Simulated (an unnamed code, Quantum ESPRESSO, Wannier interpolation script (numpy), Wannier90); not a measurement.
# Is honeycomb GaSb sheet capped with Cl on both sides topological?

Aim: the topological invariants of the filled bands of honeycomb GaSb sheet capped with Cl on both sides with spin–orbit coupling.

Program: the unnamed code. Level of theory: PBE, plane waves, spinors with spin–orbit coupling. Results are calculated unless marked as measured.

This is a report of a sequence of runs, with most program output left out.

## 1. Starting point

The cell holds 4 atoms: 1 Ga, 1 Sb and 2 Cl. Its edges and angles: a = 4.620 Å, b = 4.620 Å, c = 18.250 Å, α = 90.0°, β = 90.0°, γ = 120.0°. own sheet built from covalent radii, 13 A of vacuum; start for a relaxation. Vacuum lies along c.

 

## 2. Coarse relaxation

The built sheet is only a guess, so atoms and in-plane cell are relaxed first, cheaply: no spin–orbit coupling and a coarse mesh. The height of the cell is held.

Input file input.yaml:

```yaml
crystal:
  lattice:
    - [4.619559, 0.0, 0.0]
    - [-2.309779, 4.000655, 0.0]
    - [0.0, 0.0, 18.25]
  atoms:
    - { symbol: Ga, position: [0.33333333, 0.66666667, 0.51876712] }
    - { symbol: Sb, position: [0.66666667, 0.33333333, 0.48589041] }
    - { symbol: Cl, position: [0.33333333, 0.66666667, 0.64150685] }
    - { symbol: Cl, position: [0.66666667, 0.33333333, 0.35383562] }
kpoints:
  mp_grid: { grid: [4, 4, 1] }
scf:
  occupations: { method: fermi_dirac, width: 0.05 }
  max_iter: 100
  lower_state_search: "off"
hamiltonian:
  xc: pbe
  pseudopotentials: { kind: paw, paw: { folder: soft_1 } }
relax:
  adjacent_minimum: "off"
  f_tol: 0.05
  max_steps: 40
  cell: { fix: [c, alpha, beta] }
```

On the command line:

```bash
dft run input.yaml --threads 4 --pin off --max-ram 10240MiB --backend cpu --events-out ev --progress --plain --runs-dir out
```

It took 8.4 s on 4 threads of Arm Neoverse V2, shared host; peak memory 0.53 GiB.

Step by step:

```tsv
step	energy less that of the first step (eV)	largest force component (eV/Å)	pressure (GPa)	volume (Å³)
1	0.0000	0.6744	-0.40	337.28
2	-0.0162	0.4245	-0.34	333.35
3	-0.0312	0.4089	0.10	333.35
4	-0.0392	0.0181	-0.10	331.60
5	-0.0405	0.0233	-0.06	329.42
6	-0.0414	0.0017	-0.01	326.78
7*	-0.0410	0.0015	-0.01	326.78
```

Relaxation steps marked * repeat the geometry before them on a plane-wave basis chosen anew for their cell, so energy and pressure can jump there.

Forces are held to the 6 operations that the run works with; a distortion that breaks them can't arise in this run.

```tsv
cell as run	before	after	change
a (Å)	4.620	4.547	-1.6 %
b (Å)	4.620	4.547	-1.6 %
```

The atoms that moved most (Å, along periodic axes as changes of fractional coordinates times the final cell, across vacuum about the mean position):

```tsv
atom	dx	dy	dz	length
Ga1	0.000	0.000	0.062	0.062
Sb2	0.000	0.000	-0.056	0.056
Cl4	0.000	0.000	-0.009	0.009
```

The relaxed structure:

```cif
data_structure
_symmetry_space_group_name_H-M 'P 1'
_symmetry_Int_Tables_number 1
_cell_length_a 4.5470
_cell_length_b 4.5470
_cell_length_c 18.2500
_cell_angle_alpha 90.000
_cell_angle_beta 90.000
_cell_angle_gamma 120.000
_cell_volume 326.78
loop_
_atom_site_label
_atom_site_type_symbol
_atom_site_fract_x
_atom_site_fract_y
_atom_site_fract_z
_atom_site_occupancy
Ga1 Ga 0.33333 0.66667 0.52214 1
Sb2 Sb 0.66667 0.33333 0.48283 1
Cl3 Cl 0.33333 0.66667 0.64170 1
Cl4 Cl 0.66667 0.33333 0.35333 1
```

## 3. Relaxation

A finer mesh and a tighter force limit carry the relaxation on; a new start also renews the basis for the changed cell.

input.yaml, the sections that differ from step 2:

```yaml
crystal:
  lattice:
    - [4.5470331351, -2.841e-07, 0.0]
    - [-2.2735163215, 3.9378463489, 0.0]
    - [0.0, 0.0, 18.25]
  atoms:
    - { symbol: Ga, position: [0.3333333333, 0.6666666667, 0.5221449359] }
    - { symbol: Sb, position: [0.6666666667, 0.3333333333, 0.4828326258] }
    - { symbol: Cl, position: [0.3333333333, 0.6666666667, 0.6416961512] }
    - { symbol: Cl, position: [0.6666666667, 0.3333333333, 0.3533262871] }
kpoints:
  mp_grid: { grid: [6, 6, 1] }
relax:
  adjacent_minimum: "off"
  f_tol: 0.01
  max_steps: 60
  cell: { fix: [c, alpha, beta] }
# scf, hamiltonian: as in step 2
```

Run time: 5.1 s. Hardware: 4 threads; peak memory 0.57 GiB; 19 s of CPU time.

Relaxation path:

```tsv
step	energy less that of the first step (eV)	largest force component (eV/Å)	pressure (GPa)	volume (Å³)
1	0.0000	0.0195	-0.02	326.78
2	0.0000	0.0305	-0.04	325.80
3	-0.0002	0.0065	-0.01	326.08
4*	-0.0002	0.0065	-0.01	326.08
```

Relaxation steps marked * repeat the geometry before them on a plane-wave basis chosen anew for their cell, so energy and pressure can jump there. Relaxation step 2 was tried and not accepted.

The run keeps the 6 symmetry operations that it works with, so distortions that break them were not tested.

```tsv
cell as run	before	after	change
a (Å)	4.547	4.542	-0.1 %
b (Å)	4.547	4.542	-0.1 %
```

The relaxed structure:

```xyz
4
Lattice="4.5422 0.0000 0.0000 -2.2711 3.9337 0.0000 0.0000 0.0000 18.2500" Properties=species:S:1:pos:R:3
Ga    0.0000    2.6224    9.5315
Sb    2.2711    1.3112    8.8087
Cl    0.0000    2.6224   11.7133
Cl    2.2711    1.3112    6.4465
```

## 4. SCF on spinors, the unnamed code

Spin–orbit coupling can change the order of the bands, so the run uses two-component states.

Input file input.yaml:

```yaml
crystal:
  lattice:
    - [4.5421944818, -2.838e-07, 0.0]
    - [-2.2710969951, 3.9336559521, 0.0]
    - [0.0, 0.0, 18.25]
  atoms:
    - { symbol: Ga, position: [0.3333333333, 0.6666666667, 0.5222712472] }
    - { symbol: Sb, position: [0.6666666667, 0.3333333333, 0.4826676495] }
    - { symbol: Cl, position: [0.3333333333, 0.6666666667, 0.6418266495] }
    - { symbol: Cl, position: [0.6666666667, 0.3333333333, 0.3532344539] }
kpoints:
  mp_grid: { grid: [5, 5, 1] }
  band_path:
    path:
      - [0.0, 0.0, 0.0]
      - [0.5, 0.0, 0.0]
      - [0.3333333333, 0.3333333333, 0.0]
      - [0.0, 0.0, 0.0]
    npoints: 15
scf:
  occupations: { method: fermi_dirac, width: 0.05 }
  n_extra_bands: 12
  max_iter: 120
  lower_state_search: "off"
hamiltonian:
  xc: pbe
  pseudopotentials: { kind: paw_fr, paw: { folder: soft_1 } }
magnetization:
  noncollinear: true
  spin_orbit: true
output:
  write_bands: true
  eigenvalues: true
checkpoint:
  write: ck
```

The job ended after 33 s (4 threads; peak memory 1.5 GiB).

Numbers from this step:

* Fermi energy: -2.431 eV
* gap, the smaller of mesh and path: 0.136 eV

The run, held to time reversal, converged; its Fermi energy lies at -2.43 eV on this program's zero.

## 5. Topological invariants

The run restarts from the converged density, follows the filled states over planes of the zone, and reads parities where the symmetry of the state allows it.

Edit input.yaml of step 4 so:

```diff
@@ -12,9 +12,2 @@
   mp_grid: { grid: [5, 5, 1] }
-  band_path:
-    path:
-      - [0.0, 0.0, 0.0]
-      - [0.5, 0.0, 0.0]
-      - [0.3333333333, 0.3333333333, 0.0]
-      - [0.0, 0.0, 0.0]
-    npoints: 15
 scf:
@@ -30,6 +23,5 @@
   spin_orbit: true
+checkpoint:
+  read: ck
 output:
-  write_bands: true
-  eigenvalues: true
-checkpoint:
-  write: ck
+  topological_invariants: true
```

It took 25 s on 4 threads; peak memory 1.4 GiB; 87 s of CPU time.

Planes of the zone:

```tsv
normal	place	result
b3	centre	ν = 0
```

The Z₂ index is 0: no edge states are protected by time reversal.

## 6. Results

| Quantity | Value |
| --- | --- |
| direct gap between filled and empty bands | open |
| Z₂ index of the sheet | 0 |

What this shows: The Z₂ index is 0: no edge states are protected by time reversal.

[Logs and program files are shortened in this print: banners, set-up blocks, solver, clock and traceback lines can be left out without a mark of their own.]

[Logs are printed without paths, hosts, clocks, repeated set-up lines and the standing remarks that a program may print on its own settings, such as how far it seeks lower states.]

[Hosts, paths, dates, database ids (printed as entryN), source tags and the programs' standing remarks are cut or masked in the printed files.]

[Where a cell is said to come from a database of computed structures, the database is the Materials Project.]

[Lattice constants of own cells that a recipe calls measured were typed without a cited source.]

[This study's Quantum ESPRESSO runs used version 7.5.]
